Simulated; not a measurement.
```xyz
4
Lattice="5.349 0.000 0.000 -2.675 4.633 0.000 0.000 0.000 6.300" Properties=species:S:1:pos:R:3 pbc="T T T" subject="Lattice dynamics of TlCl (model cell, started as layered BN type)" method="DFT PBEsol, scalar-relativistic, plane waves, PAW; PAW set soft_1" program="unnamed code" settings_of_one_run="cutoff 420 eV, 9×9×6 k-mesh, 3×3×2 q-mesh, fixed occupations, PAW set soft 1" cost="7 runs, 15 min in all on 4 threads of Arm Neoverse V2, shared host (the runs of this entry)" notes="The structure was built from a prototype and need not be the compound’s stable phase. The program’s warnings: phonon interpolation lacks quadrupole term and vibrations at or below zero. The program warns that the interpolation holds no quadrupole term, so branches close to Γ can be off in this crystal. Spin-orbit coupling is left out, which can matter for the heavy elements here. The PAW files were made for PBE and serve the other functionals too. The starting cell was built on a prototype and not taken from a measurement, so the phase need not exist. With the macroscopic field of the longitudinal modes the top of the zone-centre spectrum lies at 162 cm⁻¹, against 104 cm⁻¹ without it. These are harmonic frequencies at zero temperature: anharmonic shifts, linewidths and thermal expansion are left out." space_group_after_relaxation_within_0p01_a="P6_3/mmc" volume_per_atom="39.0 Å³" gap_on_the_k_mesh="3.16 eV" highest_optical_mode_at_the_zone_centre_no_lo_to_term="104 cm⁻¹" top_of_the_zone_centre_spectrum_with_the_field="162 cm⁻¹" lowest_optical_zone_centre_mode="21.2 cm⁻¹" mean_high_frequency_dielectric_constant="3.54" mean_static_dielectric_constant="10.9" largest_born_charge_third_of_the_trace="1.64 e" lowest_mode_on_the_q_mesh_acoustic_modes_at_gamma_apart="3.5 cm⁻¹" highest_frequency_on_the_path_or_at_a_solved_wavevector="162 cm⁻¹" imaginary_modes_on_the_3x3x2_q_mesh="none"
Tl    0.000    3.089    1.575
Tl    2.675    1.544    4.725
Cl    2.675    1.544    1.575
Cl    0.000    3.089    4.725
```

[Logs are printed without paths, hosts, clocks, repeated set-up lines and the standing remarks that a program may print on its own settings, such as how far it seeks lower states.]

[Hosts, paths, dates, database ids (printed as entryN), source tags and the programs' standing remarks are cut or masked in the printed files.]
